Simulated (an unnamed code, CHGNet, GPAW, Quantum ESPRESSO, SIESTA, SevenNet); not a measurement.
**SIESTA on V/W superlattice along [001] (64 atoms): settings against a plane-wave reference**

How near does SIESTA come to plane waves for V/W superlattice along [001] (64 atoms)?

Main program and level: SIESTA 5.4.2; the method is named at each step.

## (1) Starting point

The cell holds 64 atoms: 32 V and 32 W. Cell: a = 6.195 Å, b = 6.195 Å, c = 24.789 Å, α = 90.0°, β = 90.0°, γ = 90.0°. Bcc lattice with in-plane constant 3.0975 Å; 4 periods of V and 4 of W along [001], 2 x 2 in-plane cells; the two parts stretched along z by 0.9633 and 1.0374; not relaxed, displaced by a Gaussian of 0.02 Å. Then every atom was moved at random, 0.03 Å r.m.s. a Cartesian component. Regions: V, 32 atoms (32 V); W, 32 atoms (32 W). The structure's axis is c.

The yardstick, on the same geometry:

- method: Kohn-Sham DFT, PBE, SSSP efficiency 1.3.0 pseudopotentials, plane waves (Quantum ESPRESSO 7.5); sssp-pbe-1.3.0-efficiency, cutoffs 45/360 Ry, Γ point
- r.m.s. force component: 0.4226 eV/Å
- longest force: 1.581 eV/Å
- pressure: 2.496 GPa
- time: 17 min on 4 MPI ranks of Arm Neoverse V2, shared host
- CPU time: 70 min

## (2) PBE, DZP, shift 0.01 Ry, mesh 500 Ry

Method: Kohn-Sham DFT, PBE, PseudoDojo 0.4.1 norm-conserving pseudopotentials (converted to PSML), numerical atomic orbitals (DZP), diagonalisation.

The .psml files are PseudoDojo norm-conserving potentials that we converted to this format, checked against plane waves on the same files for H, C, O, Si, Ge and Ca alone.

input.fdf reads:

```
SystemLabel cell
NumberOfAtoms 64
NumberOfSpecies 2
%block ChemicalSpeciesLabel
  1 23 V
  2 74 W
%endblock ChemicalSpeciesLabel
LatticeConstant 1.0 Ang
%block LatticeVectors
  6.19500 0.00000 0.00000
  0.00000 6.19500 0.00000
  0.00000 0.00000 24.78867
%endblock LatticeVectors
PAO.BasisSize DZP
PAO.EnergyShift 0.01 Ry
XC.Functional GGA
XC.Authors PBE
MeshCutoff 500 Ry
%block kgrid_Monkhorst_Pack
  1 0 0 0.0
  0 1 0 0.0
  0 0 1 0.0
%endblock kgrid_Monkhorst_Pack
SolutionMethod diagon
OccupationFunction FD
ElectronicTemperature 580 K
SCF.Mixer.Method Pulay
SCF.Mixer.Weight 0.05
SCF.Mixer.History 8
SCF.Mix Hamiltonian
MaxSCFIterations 300
SCF.DM.Tolerance 1e-04
SCF.H.Tolerance 1.0e-3 eV
Spin polarized
%block DM.InitSpin
  1 1.0
  2 1.0
  3 1.0
  4 1.0
  5 1.0
  6 1.0
  7 1.0
  8 1.0
  9 1.0
  10 1.0
  11 1.0
  12 1.0
  13 1.0
  14 1.0
  15 1.0
  16 1.0
  17 1.0
  18 1.0
  19 1.0
  20 1.0
  21 1.0
  22 1.0
  23 1.0
  24 1.0
  25 1.0
  26 1.0
  28 1.0
  29 1.0
  30 1.0
  32 1.0
  34 1.0
  38 1.0
%endblock DM.InitSpin
WriteForces T
Write.HirshfeldPop T
Write.VoronoiPop T
Write.DM F
Write.H F
XML.Write F
AtomicCoordinatesFormat Fractional
%block AtomicCoordinatesAndAtomicSpecies
  0.00250 0.00087 0.00156 1
  0.50204 0.00047 0.99772 1
  0.99678 0.50117 0.00023 1
  0.99310 0.99244 0.12154 1
  0.24652 0.25745 0.05881 1
  0.49344 0.50656 0.99984 1
  0.49888 0.99765 0.12290 1
  0.74620 0.25752 0.06186 1
  0.99417 0.49868 0.12195 1
  0.25461 0.74986 0.05995 1
  0.99460 0.99450 0.24170 1
  0.24328 0.23885 0.18288 1
  0.49316 0.49819 0.12072 1
  0.75060 0.74265 0.05994 1
  0.49411 0.99332 0.23997 1
  0.74080 0.24559 0.17840 1
  0.99571 0.49297 0.23983 1
  0.25471 0.75445 0.17977 1
  0.00156 0.00936 0.35980 1
  0.25875 0.24628 0.30199 1
  0.49109 0.49847 0.24169 1
  0.75196 0.74916 0.18088 1
  0.50425 0.00615 0.35766 1
  0.75216 0.24690 0.29970 1
  0.99183 0.49511 0.35991 1
  0.25576 0.74762 0.30278 1
  0.00673 0.00470 0.48119 2
  0.24764 0.24247 0.41955 1
  0.50140 0.50414 0.35870 1
  0.76122 0.75362 0.30183 1
  0.49666 0.99659 0.48227 2
  0.74363 0.24703 0.42127 1
  0.00344 0.49477 0.47929 2
  0.24692 0.75568 0.42193 1
  0.98781 0.00797 0.61338 2
  0.25904 0.23248 0.54623 2
  0.50038 0.50945 0.47973 2
  0.74678 0.75090 0.42144 1
  0.49500 0.00135 0.61267 2
  0.75449 0.25263 0.54565 2
  0.99469 0.50363 0.60807 2
  0.25260 0.74675 0.54580 2
  0.01024 0.99956 0.74001 2
  0.25220 0.24935 0.67553 2
  0.49211 0.50564 0.61087 2
  0.74906 0.76006 0.54163 2
  0.50304 0.00740 0.74078 2
  0.74018 0.25577 0.67721 2
  0.98906 0.49460 0.74006 2
  0.23592 0.74965 0.67055 2
  0.99807 0.99737 0.87160 2
  0.26744 0.24947 0.80307 2
  0.50457 0.51135 0.74157 2
  0.74739 0.75714 0.67697 2
  0.50066 0.99448 0.87039 2
  0.75293 0.24155 0.80570 2
[... 4 atom lines left out ...]
  0.74888 0.74653 0.80634 2
  0.74583 0.24493 0.93330 2
  0.23622 0.74839 0.93499 2
  0.75795 0.74683 0.93534 2
%endblock AtomicCoordinatesAndAtomicSpecies
```

Command:

```console
$ OMP_NUM_THREADS=1 mpirun -np 4 siesta < input.fdf > output.txt
```

What it wrote:

```text
Version         : 5.4.2
reinit: System Name:
reinit: System Label: cell
NOTE on units for spin output:
{S} is the spin magnetic moment, in units of the Bohr magneton,
assuming a g-factor for the electron spin of exactly 2.
The spin magnetic moment is then numerically equal to the charge inbalance,
in units of electrons, between the spin-up and -down channels.
initatom: Reading input for the pseudopotentials and atomic orbitals ----------
Species number:   1 Atomic number:   23 Label: V
Species number:   2 Atomic number:   74 Label: W
Ground state valence configuration (from tables):   4s02  4p00  3d03  4f00
Ground state valence configuration (from tables):   6s02  6p00  5d04  5f00
---- Processing specs for species: V
GGA--PBE XC_GGA_X_PBE--XC_GGA_C_PBE pb
Semicore shell(s) with  8 electrons included in the valence for V
---- Processing specs for species: W
GGA--PBE XC_GGA_X_PBE--XC_GGA_C_PBE pb
Semicore shell(s) with  8 electrons included in the valence for W
Semicore shell(s): 3s 3p
Fallback to non-perturbative polarization scheme for V
Please see the manual if this is not desired in principle
Semicore shell(s): 5s 5p
Fallback to non-perturbative polarization scheme for W
Please see the manual if this is not desired in principle
V pseudopotential only contains V_ls up to l=2 -- lmxkb reset.
Using PAO.SplitTailNorm
%block ChemicalSpeciesLabel
    1   23 V                       # Species index, atomic number, species label
    2   74 W                       # Species index, atomic number, species label
%endblock ChemicalSpeciesLabel
%block PAO.Basis                 # Define Basis set
V                     5                    # Species label, number of l-shells
 n=3   0   1                         # n, l, Nzeta
   2.705
   1.000
 n=4   0   2                         # n, l, Nzeta
   7.341      5.463
   1.000      1.000
 n=3   1   1                         # n, l, Nzeta
   3.021
[...]
4.839      3.154
[... lines left out ...]
Total number of electrons:   864.000000
[... lines left out ...]
stepf: Fermi-Dirac step function
        iscf     Eharris(eV)        E_KS(eV)     FreeEng(eV)     dDmax    Ef(eV) dHmax(eV)
[... lines left out ...]
     spin moment: {S} , |S| = {        0.0        0.0    9.34094 }     9.34094
   scf:    2   351443.550952     8962.834280     8962.628902  1.905997 -3.973692**********
     spin moment: {S} , |S| = {        0.0        0.0    0.53490 }     0.53490
   scf:    3  -167565.378236  -123650.806582  -123651.360210  1.593909 -3.181033318.362382
     spin moment: {S} , |S| = {        0.0        0.0   15.06032 }    15.06032
   scf:    4  -128352.571930  -126247.192600  -126247.702392  0.183451 -3.273280244.033909
[...]
scf:    5  -127940.554598  -127133.358851  -127133.943946  0.073181 -3.305734210.941222
[...]
scf:    6  -127025.624779  -129817.693436  -129818.396066  0.371525 -3.597503 70.176030
[...]
scf:    7  -129848.181799  -129839.151316  -129839.872467  0.051690 -3.706486 68.046623
[...]
scf:    8  -118710.460354  -127063.367494  -127063.900784  0.381661 -3.502507215.633658
[...]
scf:    9  -126400.071616  -126745.274704  -126745.943479  0.085067 -3.904622224.166775
[...]
scf:   10  -129595.537836  -130206.068601  -130206.642734  0.344983 -4.339907 19.735251
[...]
scf:   71  -130233.444935  -130233.444834  -130234.143955  0.000091 -4.334891  0.001054
     spin moment: {S} , |S| = {        0.0        0.0   16.52892 }    16.52892
   scf:   72  -130233.444927  -130233.444881  -130234.143955  0.000042 -4.334891  0.000909
     spin moment: {S} , |S| = {        0.0        0.0   16.53087 }    16.53087
SCF Convergence by DM+H criterion
max |DM_out - DM_in|         :     0.0000419874
max |H_out - H_in|      (eV) :     0.0009087651
SCF cycle converged after 72 iterations
Using DM_out to compute the final energy and forces
siesta: E_KS(eV) =          -130233.4449
siesta: E_KS - E_eggbox =   -130233.4449
siesta: Atomic forces (eV/Ang):
     1    0.046487    0.013271   -0.061280
     2    0.112480    0.024131    0.361918
     3    0.127008   -0.093506    0.433615
[...]
63    0.987863    0.287476    1.184295
    64   -1.043992    0.167537    1.515583
----------------------------------------
   Tot    0.082755    0.010267   -0.021078
----------------------------------------
   Max    1.831600
   Res    0.485201    sqrt( Sum f_i^2 / 3N )
----------------------------------------
   Max    1.831600    constrained
Stress tensor Voigt[x,y,z,yz,xz,xy] (kbar):      -37.23      -36.04       -4.46       -1.64       -1.54        0.48
(Free)E + p*V (eV/cell)  -130218.7612
Target enthalpy (eV/cell)  -130234.1440
siesta: Program's energy decomposition (eV):
siesta: Ebs     =    -28126.442323
siesta: Eions   =    216730.822915
siesta: Ena     =     53013.456088
siesta: Ekin    =     44451.258982
siesta: Enl     =     11322.868381
siesta: DEna    =      2083.701312
siesta: DUscf   =        43.684282
siesta: Ex      =    -22824.616177
siesta: Ec      =     -1592.974834
siesta: Exc     =    -24417.591010
siesta: Eharris =   -130233.444927
siesta: Etot    =   -130233.444881
siesta: FreeEng =   -130234.143955
siesta: Final energy (eV):
siesta:  Band Struct. =  -28126.442323
siesta:       Kinetic =   44451.258982
siesta:       Hartree =   20075.880355
siesta:         Exch. =  -22824.616177
siesta:         Corr. =   -1592.974834
siesta:   Exch.-corr. =  -24417.591010
siesta:  Ion-electron =  -92706.894168
siesta:       Ion-ion =  -77636.099039
siesta:         Total = -130233.444881
siesta:         Fermi =      -4.334891
siesta: Stress tensor (static) (eV/Ang**3):
siesta:    -0.023236    0.000297   -0.000959
siesta:     0.000297   -0.022491   -0.001022
siesta:    -0.000959   -0.001022   -0.002781
siesta: Cell volume =        951.340197 Ang**3
siesta: Pressure (static):
siesta:                Solid            Molecule  Units
siesta:           0.00017611         -0.00025904  Ry/Bohr**3
siesta:           0.01616957         -0.02378392  eV/Ang**3
siesta:          25.90650191        -38.10604588  kBar
    Orbital volume contribution        =          53.563484 eV
    (Free)E + p_basis*V_orbitals       =     -130180.580471 eV
    (Free)Eharris+ p_basis*V_orbitals  =     -130180.580518 eV
Hirshfeld Atomic Populations:
Atom #   charge [q] valence [e]      Sz [e]  Species
     1    -0.071500   13.071500    0.274740  V
     2    -0.070433   13.070433    0.404566  V
     3    -0.078210   13.078210    0.238293  V
[...]
27     0.070448   13.929552    0.044504  W
[...]
31     0.068751   13.931249    0.042433  W
[...]
33     0.074108   13.925892    0.062628  W
[...]
-------------------------------------------
 Total    -0.000027               16.530863
Voronoi Atomic Populations:
Atom #   charge [q] valence [e]      Sz [e]  Species
[...]
34    -0.146642   13.146642    0.279381  V
[...]
38    -0.142954   13.142954    0.301708  V
[...]
63     0.136635   13.863365    0.051613  W
    64     0.135388   13.864612    0.041772  W
-------------------------------------------
 Total    -0.000027               16.530863
```

Banners, paths, timers and routine set-up lines are dropped from the logs unmarked, and long logs keep their key lines alone; longer cuts are marked.

Numbers from this run, and their distance from the reference:

```yaml
r_m_s_force_component: 0.4852 eV/Å
r_m_s_difference_of_force_components: 80.39 meV/Å
longest_difference_of_force_vectors: 372.3 meV/Å
force_difference_over_r_m_s_force: 19.03 %
slope_of_forces_against_the_reference_s: 1.141
correlation_of_force_components: 0.9938
pressure: 2.591 GPa
pressure_difference: 0.0946 GPa
```

Length of the force difference by element (eV/Å):

| element | atoms | mean | most |
| --- | --- | --- | --- |
| V | 32 | 0.054 | 0.15 |
| W | 32 | 0.16 | 0.37 |

The surroundings of W48, picked at random, nearest first, numbered as they follow in the input and with coordinates relative to it.

| atom | x | y | z | distance (Å) | Hirshfeld charge (e) | Fx | Fy | Fz (eV/Å) |
| --- | --- | --- | --- | --- | --- | --- | --- | --- |
| W48 | 0.00 | 0.00 | 0.00 | 0.00 | 0.00 | 0.64 | 0.21 | -0.29 |
| W49 | 1.54 | 1.48 | 1.56 | 2.64 | 0.00 | 1.01 | 0.24 | -0.16 |
| W47 | -1.47 | -1.54 | 1.58 | 2.65 | 0.00 | -0.17 | -1.10 | -0.44 |
| W53 | -1.46 | 1.58 | 1.60 | 2.68 | 0.00 | -0.81 | -0.24 | -0.79 |
| W35 | 1.53 | -1.54 | -1.58 | 2.69 | 0.00 | 0.24 | -0.14 | -0.92 |
| W39 | -1.52 | -1.58 | -1.60 | 2.71 | 0.00 | 0.58 | -0.47 | -0.28 |
| W45 | -1.54 | 1.55 | -1.64 | 2.73 | 0.00 | 0.88 | -0.31 | -0.35 |
| W43 | 1.67 | -1.59 | 1.56 | 2.78 | 0.00 | -0.51 | -0.15 | -0.08 |
| W41 | 1.58 | 1.54 | -1.71 | 2.79 | 0.00 | -0.42 | -0.55 | 0.31 |

Forces lie 19 % from the reference's; the SCF took 72 steps.

The difference per atom is largest on W (0.16 eV/Å on average, against 0.054 on V).

Further runs of this program without a result: SIESTA PBE, SZ, shift 0.01 Ry, mesh 500 Ry (cut off at its time limit).

## (3) What came out

```
force difference from the reference : SIESTA PBE, DZP, shift 0.01 Ry, mesh 500 Ry, 19 %
```

What this shows: The PBE run in local orbitals differs by 19 % (SIESTA PBE, DZP, shift 0.01 Ry, mesh 500 Ry); basis, grid and potentials can all enter. SIESTA PBE, DZP, shift 0.01 Ry, mesh 500 Ry needed 72 SCF steps. SIESTA PBE, DZP, shift 0.01 Ry, mesh 500 Ry stiffens the forces by a factor of 1.14 while following their directions (correlation 0.994); the difference isn't even, but is largest on one element. The reference's pressure holds the uncorrected Pulay stress of its 45 Ry basis, so small pressure differences, and their order, may be the reference's own error. The host structure and its lattice constant were typed by rule, without a check against the phase diagram. The reference's pressure of 2.5 GPa belongs to a cell and atoms that aren't relaxed at this level. The electronic-structure runs sample only Γ, in a cell whose shortest periodic width is 6 Å, which is coarse for a cell with partly filled levels. Spin–orbit coupling is left out, which matters for the levels of the heavy elements.

[Also dropped from logs without a mark: logging warnings of Python, and SIESTA's first energy breakdown and zero terms.]

[Logs are printed without paths, hosts, clocks, repeated set-up lines and the standing remarks that a program may print on its own settings, such as how far it seeks lower states.]

[Hosts, paths, dates, database ids (printed as entryN), source tags and the programs' standing remarks are cut or masked in the printed files.]
